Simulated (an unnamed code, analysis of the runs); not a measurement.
# Scatterers in a linear C chain, part 4 of 6

Which defect blocks the current most, and in which spin?

unnamed code; DFT PBE, plane waves, PAW; relaxation of a chain's period (the session's first sound run).

So far, conductance of the junction (G₀): step 5 (transmission, 16 atoms, spin collinear) 1.29. Also absolute moment (μB): step 4 (relaxing the junction, 16 atoms, spin collinear, defect one …) 4.51; step 5 4.74.

### Step 7. Relaxing the junction, 17 atoms, spin none, defect S set into the chain

This step: DFT PBE, plane waves, PAW; relaxation of a junction in a chain, ends held (unnamed code).

System of this step: linear C chain, S set into the chain. The cell holds 17 atoms: 16 C and 1 S. Its edges and angles: a = 7.500 Å, b = 7.500 Å, c = 22.546 Å, α = 90.0°, β = 90.0°, γ = 90.0°. Regions: held atoms, 7 atoms (7 C); free atoms, 10 atoms (9 C and 1 S). Vacuum lies along a and b. The structure's axis is c.

10 atoms at the defect are free to relax, while 7 stay where the perfect chain has them, so that the ends still repeat as a lead.

File input.yaml:

```yaml
crystal:
  lattice:
    - [7.5, 0.0, 0.0]
    - [0.0, 7.5, 0.0]
    - [0.0, 0.0, 22.5456488094]
  atoms:
    - { symbol: C, position: [0.5, 0.5, 0.0] }
    - { symbol: C, position: [0.5, 0.5, 0.05688528] }
    - { symbol: C, position: [0.5, 0.5, 0.11377056] }
    - { symbol: C, position: [0.5, 0.5, 0.170655841] }
    - { symbol: C, position: [0.5, 0.5, 0.227541121] }
    - { symbol: C, position: [0.5, 0.5, 0.284426401] }
    - { symbol: C, position: [0.5, 0.5, 0.341311681] }
    - { symbol: C, position: [0.5, 0.5, 0.398196962] }
    - { symbol: C, position: [0.5, 0.5, 0.455082242] }
    - { symbol: C, position: [0.5, 0.5, 0.601803038] }
    - { symbol: C, position: [0.5, 0.5, 0.658688319] }
    - { symbol: C, position: [0.5, 0.5, 0.715573599] }
    - { symbol: C, position: [0.5, 0.5, 0.772458879] }
    - { symbol: C, position: [0.5, 0.5, 0.829344159] }
    - { symbol: C, position: [0.5, 0.5, 0.88622944] }
    - { symbol: C, position: [0.5, 0.5, 0.94311472] }
    - { symbol: S, position: [0.5, 0.5, 0.53134973] }
kpoints:
  mp_grid: { grid: [1, 1, 3] }
scf:
  occupations: { method: fermi_dirac, width: 0.05 }
hamiltonian:
  xc: pbe
relax:
  constraints: [{ sites: [0, 1, 2, 3, 13, 14, 15] }]
  f_tol: 0.03
  max_steps: 40
```

Launch:

```console
$ dft run input.yaml --threads 4 --pin off --max-ram 8192MiB --backend cpu --events-out ev --progress --plain --runs-dir out
```

Numbers of over 12 decimals in the logs are rounded to 6 here.

Output:

```text
[...]
Crystal: 17 atoms, lattice volume = 1268.193 Å³
Basis set: ecut = 420 eV, 24843 PW (Γ), exchange–correlation on 108×108×320 points (8 copies of the dense FFT grid, shifted against one another)
Bands: 52, of which v1, the nominal top of the filled ones, is band 35 counted from 1 (34 counted from 0)
Symmetry: 8 space group operations
[...]
k-points: 2 of 3 (time reversal used)
[...]
SCF iter   1: F=—  HF=-4896.969497 eV  |F-HF|=—  |Δ(HF+E_count)|=         —  Δρ=4.23e-3  dr2=2.41e-1  ethr=1.77e-3  ⟨swp⟩=12.0  Hψ=691  notcnv=0  defer=9
[...]
SCF iter  12: F=-4896.951181 eV  HF=-4896.951189 eV  |F-HF|=8.23e-6  |Δ(HF+E_count)|=   4.83e-6  Δρ=2.56e-5  dr2=1.19e-5  ethr=3.21e-8  ⟨swp⟩=4.0  Hψ=313  notcnv=0
SCF 1 converged in 12 iterations: F = -4896.951181 eV  dr2 = 1.19e-5
[...]
relax step   1: F+E_penalty+E_count = -4896.95118069 eV  Δ(F+E_penalty+E_count) = +0.000e0 eV  max|allowed force component| = 2.687e0 eV/Å  Δτ_max = 0.0000 Å  (12 SCF iters, dr2 threshold 2.25e-5 eV, accepted)
[...]
SCF iter   9: F=-4897.037944 eV  HF=-4897.037998 eV  |F-HF|=5.43e-5  |Δ(HF+E_count)|=   1.98e-5  Δρ=6.47e-5  dr2=7.60e-5  ethr=1.43e-7  ⟨swp⟩=2.5  Hψ=345  notcnv=0
SCF 2 converged in 9 iterations: F = -4897.037944 eV  dr2 = 7.60e-5
[...]
relax step   2: F+E_penalty+E_count = -4897.03794357 eV  Δ(F+E_penalty+E_count) = -8.676e-2 eV  max|allowed force component| = 1.981e0 eV/Å  Δτ_max = 0.0215 Å  (9 SCF iters, dr2 threshold 1.00e-4 eV, accepted)
[...]
SCF iter   9: F=-4897.106128 eV  HF=-4897.106171 eV  |F-HF|=4.37e-5  |Δ(HF+E_count)|=   6.96e-6  Δρ=5.58e-5  dr2=6.96e-5  ethr=1.43e-7  ⟨swp⟩=3.0  Hψ=347  notcnv=0
SCF 3 converged in 9 iterations: F = -4897.106128 eV  dr2 = 6.96e-5
[...]
relax step   3: F+E_penalty+E_count = -4897.10612784 eV  Δ(F+E_penalty+E_count) = -6.818e-2 eV  max|allowed force component| = 5.036e-1 eV/Å  Δτ_max = 0.0558 Å  (9 SCF iters, dr2 threshold 1.00e-4 eV, accepted)
[...]
relax step   4: F+E_penalty+E_count = -4897.10678422 eV  Δ(F+E_penalty+E_count) = -6.564e-4 eV  max|allowed force component| = 6.628e-1 eV/Å  Δτ_max = 0.0097 Å  (10 SCF iters, dr2 threshold 1.64e-5 eV, accepted)
[...]
relax step   5: F+E_penalty+E_count = -4897.10978743 eV  Δ(F+E_penalty+E_count) = -3.003e-3 eV  max|allowed force component| = 3.542e-2 eV/Å  Δτ_max = 0.0060 Å  (5 SCF iters, dr2 threshold 2.84e-5 eV, accepted)
SCF iter   1: F=—  HF=-4897.110023 eV  |F-HF|=—  |Δ(HF+E_count)|=         —  Δρ=6.40e-5  dr2=6.21e-5  ethr=2.29e-6  ⟨swp⟩=1.0  Hψ=136  notcnv=0  defer=15
[...]
SCF iter   9: F=-4897.109811 eV  HF=-4897.109811 eV  |F-HF|=5.64e-9  |Δ(HF+E_count)|=   3.16e-8  Δρ=1.15e-6  dr2=3.23e-8  ethr=1.43e-10  ⟨swp⟩=3.5  Hψ=379  notcnv=0
SCF 6 converged in 9 iterations: F = -4897.109811 eV  dr2 = 3.23e-8
relax step   6: F+E_penalty+E_count = -4897.10981084 eV  Δ(F+E_penalty+E_count) = -2.341e-5 eV  max|allowed force component| = 9.261e-3 eV/Å  Δτ_max = 0.0006 Å  (9 SCF iters, accepted)
SCF converged after 9 iterations
Free energy (F): -4897.109811 eV
[...]
Internal energy: -4896.997411 eV  (E = F + TS)
E sigma→0 (E₀):  -4897.053611 eV
Entropy (-TS):   -0.112400 eV (-6.612 meV/atom)
Fermi energy:    -3.873471 eV
[...]
--- Forces (eV/Å), atoms counted from 1 ---
  atom   1  C     -0.00000000     0.00000000    -1.28321038
  atom   2  C     -0.00000000     0.00000000     1.30096289
  atom   3  C     -0.00000000     0.00000000    -1.42987657
  atom   4  C     -0.00000000     0.00000000     1.19608182
  atom   5  C     -0.00000000     0.00000000    -0.00469125
  atom   6  C      0.00000000     0.00000000     0.00340597
  atom   7  C     -0.00000000     0.00000000     0.00291776
  atom   8  C      0.00000000     0.00000000    -0.00630870
  atom   9  C      0.00000000     0.00000000    -0.00026454
  atom  10  C      0.00000000     0.00000000    -0.00926090
  atom  11  C      0.00000000     0.00000000    -0.00165871
  atom  12  C      0.00000000     0.00000000     0.00147420
  atom  13  C      0.00000000     0.00000000     0.00632324
  atom  14  C      0.00000000     0.00000000     0.44067487
  atom  15  C      0.00000000     0.00000000    -1.58241364
  atom  16  C     -0.00000000     0.00000000     1.36315254
  atom  17  S     -0.00000000     0.00000000     0.00284592
  max |Σ_I F_I| component: 1.55e-4 eV/Å
--- Relaxed structure (6 steps of the walk, 6 accepted, 0 SCFs on fresh bases) ---
  F+E_penalty+E_count = -4897.10981084 eV   max|allowed force component| = 9.261e-3 eV/Å
  atoms:
    - { symbol: C, position: [0.5, 0.5, 0.0] }
    - { symbol: C, position: [0.5, 0.5, 0.056885] }
    - { symbol: C, position: [0.5, 0.5, 0.113771] }
    - { symbol: C, position: [0.5, 0.5, 0.170656] }
    - { symbol: C, position: [0.5, 0.5, 0.227248] }
    - { symbol: C, position: [0.5, 0.5, 0.285114] }
    - { symbol: C, position: [0.5, 0.5, 0.341472] }
    - { symbol: C, position: [0.5, 0.5, 0.399643] }
    - { symbol: C, position: [0.5, 0.5, 0.455793] }
    - { symbol: C, position: [0.5, 0.5, 0.600842] }
    - { symbol: C, position: [0.5, 0.5, 0.656998] }
    - { symbol: C, position: [0.5, 0.5, 0.715143] }
    - { symbol: C, position: [0.5, 0.5, 0.771516] }
    - { symbol: C, position: [0.5, 0.5, 0.829344159] }
    - { symbol: C, position: [0.5, 0.5, 0.886229] }
    - { symbol: C, position: [0.5, 0.5, 0.94311472] }
    - { symbol: S, position: [0.5, 0.5, 0.528321] }
```

Elapsed: 18 s, on 4 threads of Intel Xeon Platinum 8488C (Sapphire Rapids), shared host; peak memory 1.1 GiB; 63 s of CPU time.

Relaxation path:

```
step  energy less that of the first step (eV)  largest force component (eV/Å)
   1                                   0.0000                          2.6867
   2                                  -0.0868                          1.9806
   3                                  -0.1549                          0.5036
   4                                  -0.1556                          0.6628
   5                                  -0.1586                          0.0354
   6                                  -0.1586                          0.0093
```

The run keeps the 8 symmetry operations that it works with, so distortions that break them were not tested.

The atoms that moved most (Å):

```
atom     dx     dy      dz  length
 S17  0.000  0.000  -0.068   0.068
 C11  0.000  0.000  -0.038   0.038
  C8  0.000  0.000   0.033   0.033
 C10  0.000  0.000  -0.022   0.022
 C13  0.000  0.000  -0.021   0.021
  C9  0.000  0.000   0.016   0.016
  C6  0.000  0.000   0.015   0.015
 C12  0.000  0.000  -0.010   0.010
```

Final coordinates:

```cif
data_structure
_symmetry_space_group_name_H-M 'P 1'
_symmetry_Int_Tables_number 1
_cell_length_a 7.5000
_cell_length_b 7.5000
_cell_length_c 22.5456
_cell_angle_alpha 90.000
_cell_angle_beta 90.000
_cell_angle_gamma 90.000
_cell_volume 1268.19
loop_
_atom_site_label
_atom_site_type_symbol
_atom_site_fract_x
_atom_site_fract_y
_atom_site_fract_z
_atom_site_occupancy
C1 C 0.50000 0.50000 0.00000 1
C2 C 0.50000 0.50000 0.05689 1
C3 C 0.50000 0.50000 0.11377 1
C4 C 0.50000 0.50000 0.17066 1
C5 C 0.50000 0.50000 0.22725 1
C6 C 0.50000 0.50000 0.28511 1
C7 C 0.50000 0.50000 0.34147 1
C8 C 0.50000 0.50000 0.39964 1
C9 C 0.50000 0.50000 0.45579 1
C10 C 0.50000 0.50000 0.60084 1
C11 C 0.50000 0.50000 0.65700 1
C12 C 0.50000 0.50000 0.71514 1
C13 C 0.50000 0.50000 0.77152 1
C14 C 0.50000 0.50000 0.82934 1
C15 C 0.50000 0.50000 0.88623 1
C16 C 0.50000 0.50000 0.94311 1
S17 S 0.50000 0.50000 0.52832 1
```

This step gave:

```
energy at zero smearing : -4897.0536 eV
```

The largest force component on a free atom ends at 0.009 eV/Å, under the limit of 0.03. S ends nearest to C at 1.64 Å and C at 1.64 Å.

### Step 8. Transmission, 17 atoms, spin none

This step: DFT PBE, plane waves, PAW; transmission of a junction in a chain (unnamed code).

The transmission is computed for this geometry, without spin, unlike the transmission run before.

File input.yaml:

```yaml
crystal:
  lattice:
    - [7.5, 0.0, 0.0]
    - [0.0, 7.5, 0.0]
    - [0.0, 0.0, 22.5456488094]
  atoms:
    - { symbol: C, position: [0.5, 0.5, 0.0] }
    - { symbol: C, position: [0.5, 0.5, 0.05688528] }
    - { symbol: C, position: [0.5, 0.5, 0.11377056] }
    - { symbol: C, position: [0.5, 0.5, 0.170655841] }
    - { symbol: C, position: [0.5, 0.5, 0.2272479255] }
    - { symbol: C, position: [0.5, 0.5, 0.285113517] }
    - { symbol: C, position: [0.5, 0.5, 0.3414722855] }
    - { symbol: C, position: [0.5, 0.5, 0.3996431569] }
    - { symbol: C, position: [0.5, 0.5, 0.4557932222] }
    - { symbol: C, position: [0.5, 0.5, 0.6008420509] }
    - { symbol: C, position: [0.5, 0.5, 0.6569976615] }
    - { symbol: C, position: [0.5, 0.5, 0.7151426735] }
    - { symbol: C, position: [0.5, 0.5, 0.7715163123] }
    - { symbol: C, position: [0.5, 0.5, 0.829344159] }
    - { symbol: C, position: [0.5, 0.5, 0.88622944] }
    - { symbol: C, position: [0.5, 0.5, 0.94311472] }
    - { symbol: S, position: [0.5, 0.5, 0.5283205861] }
kpoints:
  mp_grid: { grid: [1, 1, 6] }
scf:
  occupations: { method: fermi_dirac, width: 0.05 }
hamiltonian:
  xc: pbe
output:
  transmission:
    e_range: [-2, 2]
    de: 0.035
    kmesh: [1, 1]
    reduced_basis: true
    leads: [[15, 0]]
  dos: { projected: true, e_range: [-4, 3] }
  write_potential: true
  write_density: true
  volumetric_format: npy
```

Output:

```text
[...]
Crystal: 17 atoms, lattice volume = 1268.193 Å³
Basis set: ecut = 420 eV, 24843 PW (Γ)
Bands: 52, of which v1, the nominal top of the filled ones, is band 35 counted from 1 (34 counted from 0)
Symmetry: 8 space group operations
[...]
k-points: 4 of 6 (time reversal used)
[...]
SCF iter   1: F=—  HF=-4897.184564 eV  |F-HF|=—  |Δ(HF+E_count)|=         —  Δρ=5.29e-3  dr2=5.94e-1  ethr=1.77e-3  ⟨swp⟩=13.5  Hψ=1443  notcnv=0  defer=17
[...]
SCF iter  17: F=-4897.138976 eV  HF=-4897.138976 eV  |F-HF|=2.15e-8  |Δ(HF+E_count)|=   5.96e-8  Δρ=1.44e-6  dr2=3.65e-8  ethr=1.43e-10  ⟨swp⟩=27.0  Hψ=1084  notcnv=0
SCF 1 converged in 17 iterations: F = -4897.138976 eV  dr2 = 3.65e-8
[...]
transmission: 29 of 174 steps passed
transmission: 58 of 174 steps passed
[...]
transmission: 174 of 174 steps passed
[...]
SCF converged after 17 iterations
Free energy (F): -4897.138976 eV
[...]
Internal energy: -4897.054132 eV  (E = F + TS)
E sigma→0 (E₀):  -4897.096554 eV
Entropy (-TS):   -0.084844 eV (-4.991 meV/atom)
Fermi energy:    -3.769888 eV
[...]
--- Band table (eV) ---
  k-point 0: bands = [... 31 lower, -4.7602, -4.7602, -4.5678, -4.5678, -3.7177, -2.4754, -2.4754, -2.0004, ... 13 higher]
  k-point 1: bands = [... 31 lower, -5.0227, -5.0227, -4.2966, -4.2966, -3.7176, -2.7163, -2.7163, -1.7478, ... 13 higher]
  k-point 2: bands = [... 31 lower, -5.3501, -5.3501, -3.9515, -3.9515, -3.7176, -3.0779, -3.0779, -1.3503, ... 13 higher]
  k-point 3: bands = [... 31 lower, -5.6587, -5.6587, -3.7204, -3.7204, -3.7177, -3.3172, -3.3172, -1.0611, ... 13 higher]
--- Transmission ---
  basis      : 497 plane waves across, 29 finite elements along
  points     : 1, standing for a mesh of 1 x 1
[...]
filled         : 52.5 meV under the level at which it is neutral
    channels       : 2.000000e0 a spin
[...]
junction   : crystal 0 to crystal 0, 1.17 to 22.44 Å
    transmission   : 1.572166e0 a spin
    error estimate : 1.749744e-4 a spin from the reduction of the transverse basis, at the most 2.343287e-4 at -1.965000 eV
    conductance    : 2.1640e14 S/m² at 300 K (2.1637e14 on every other energy)
[...]
resistance     : 9.9129e-4 Ω µm² beyond half of each lead's own
```

Elapsed: 23 s, on 4 threads; peak memory 1.5 GiB.

Numbers from this step:

| Quantity | Value |
| --- | --- |
| energy at zero smearing | -4897.0966 eV |
| transmission at the energy nearest the Fermi level, one spin | 1.572 |
| step of the lead's Hamiltonian | 4.6 meV |
| conductance of the junction | 1.571 G₀ |

Transmission, one spin against energy, zero at the Fermi level:

energy (eV), transmission, one spin and a bar from the least value:
```
   -2.000       2.00 ##############################
   -1.895       2.00 ##############################
   -1.790       1.99 ##############################
   -1.685       1.99 #############################
   -1.615       1.98 #############################
   -1.510       1.97 #############################
   -1.405       1.96 ############################
   -1.300       1.94 ###########################
   -1.195       1.92 ##########################
   -1.090       1.90 #########################
   -0.985       1.87 #######################
   -0.915       1.85 ######################
   -0.810       1.82 #####################
   -0.705       1.79 ###################
   -0.600       1.75 #################
   -0.495       1.72 ################
   -0.390       1.69 ##############
   -0.285       1.65 ############
   -0.215       1.63 ###########
   -0.110       1.60 ##########
   -0.005       1.57 ########
    0.100       1.54 #######
    0.205       1.52 #####
    0.310       1.50 ####
    0.415       1.47 ###
    0.485       1.46 ##
    0.590       1.45 ##
    0.695       1.43 #
    0.800       1.42 
    0.905       1.42 
    1.010       1.41 
    1.115       1.41 
    1.185       1.42 
    1.290       1.42 
    1.395       1.43 #
    1.500       1.44 #
    1.605       1.45 ##
    1.710       1.47 ###
    1.815       1.48 ####
    1.885       1.49 ####
```

The open channels of the lead, one spin stays at 2 for energy from -2 to 1.99 eV.

Projected DOS an atom over height of the atomic layer and energy from the Fermi level.  broadened by a Gaussian of 0.15 eV, since few k-points sample the long cell.

Ten even steps from '_' (0.02 states/eV) to '@' (1.85 states/eV), each cell a mean:
```
__________________________________
......__..__..__......__..__::__..
......__..__..__......__..__..__..
......__..__..__..__..__..__..__..
________________......____________
________________**@@**____________
......__..__....==##==....__......
......__..__..__......__..__..__..
......__..__..__..__..__..__..__..
__________________..______________
....__..__..__..__::__..__..__..__
....__..__..__....::....__..__..__
....__..__..................__..__
..................................
......__..........::....__....__..
..................................
..................................
..................::..............
..................::..............
..................................
............::....::..............
....::::....::....::....::......::
```
Columns: height of the atomic layer (Å) from 0 to 21.3 (not evenly spaced); rows upwards: energy from the Fermi level (eV) from -3.98 to 1.47.

The conductance is 1.57 G₀, with 2 channels a spin open in the lead. The lead's Hamiltonian steps by 4.6 meV, which the program lets pass, though it counts in the error estimate.

### Step 9. Landauer integrals, 17 atoms

This step: Landauer integrals over the computed T(E), interpolated linearly between its energies (analysis of the runs above).

This step gave:

| Quantity | Value |
| --- | --- |
| conductance at 300 K, interpolated from T(E) | 1.571 G₀ |
| thermopower at 300 K | 1.268 μV/K |

T(E) held rigid; rough near sharp steps of T(E). The conductance at 300 K by shift of the leads' level:

shift of the leads' level (eV), conductance at 300 K (G₀) and a bar from the least value:
```
    -1.65       1.99 ##############################
    -1.55       1.98 ##############################
    -1.40       1.96 #############################
    -1.30       1.94 ############################
    -1.20       1.92 ###########################
    -1.10       1.90 #########################
    -0.95       1.86 #######################
    -0.85       1.83 ######################
    -0.75       1.80 ####################
    -0.65       1.77 ###################
    -0.50       1.72 ################
    -0.40       1.69 ##############
    -0.30       1.66 #############
    -0.15       1.61 ##########
    -0.05       1.58 #########
     0.05       1.56 ########
     0.15       1.53 ######
     0.30       1.50 ####
     0.40       1.48 ###
     0.50       1.46 ##
     0.65       1.44 #
     0.75       1.43 #
     0.85       1.42 
     0.95       1.42 
     1.10       1.41 
     1.20       1.42 
     1.30       1.42 
     1.40       1.43 #
     1.55       1.45 ##
     1.65       1.46 ##
```

T(E) held rigid; rough near sharp steps of T(E). Table of thermopower at 300 K by shift of the leads' level:

shift of the leads' level (eV), thermopower at 300 K (μV/K) and a bar from the least value:
```
    -1.65       0.28 ##############
    -1.55       0.39 ################
    -1.40       0.58 ###################
    -1.30       0.71 #####################
    -1.20       0.83 ######################
    -1.10       0.95 ########################
    -0.95       1.10 ##########################
    -0.85       1.18 ###########################
    -0.75       1.24 ############################
    -0.65       1.29 #############################
    -0.50       1.34 ##############################
    -0.40       1.36 ##############################
    -0.30       1.36 ##############################
    -0.15       1.33 ##############################
    -0.05       1.29 #############################
     0.05       1.24 ############################
     0.15       1.17 ###########################
     0.30       1.04 #########################
     0.40       0.93 ########################
     0.50       0.81 ######################
     0.65       0.61 ###################
     0.75       0.47 #################
     0.85       0.32 ###############
     0.95       0.17 #############
     1.10      -0.06 #########
     1.20      -0.20 #######
     1.30      -0.34 #####
     1.40      -0.46 ###
     1.55      -0.61 #
     1.65      -0.70
```

The two levels move by half the bias each and T(E) is held rigid. Current from the zero-bias T(E) against bias:

```
bias (V)  current from the zero-bias T(E) (μA)
   0.000                                     0
   0.100                                  12.2
   0.200                                  24.3
   0.300                                  36.5
   0.400                                  48.7
   0.500                                  60.9
   0.600                                  73.1
   0.700                                  85.4
   0.800                                  97.6
   0.900                                   110
   1.000                                   122
   1.100                                   135
   1.200                                   147
   1.300                                   159
   1.400                                   172
   1.500                                   184
   1.600                                   197
   1.700                                   209
   1.800                                   222
   1.900                                   235
   2.000                                   247
```

The thermopower is 1.27 μV/K. The Lorenz ratio is 1.00, where the Wiedemann-Franz law gives 1. Moving the level by up to 0.1 eV either way gives 1.2 to 1.3 μV/K.

(Continued in part 5 of 6.)

[Logs are printed without paths, hosts, clocks, repeated set-up lines and the standing remarks that a program may print on its own settings, such as how far it seeks lower states.]

[Hosts, paths, dates, database ids (printed as entryN), source tags and the programs' standing remarks are cut or masked in the printed files.]
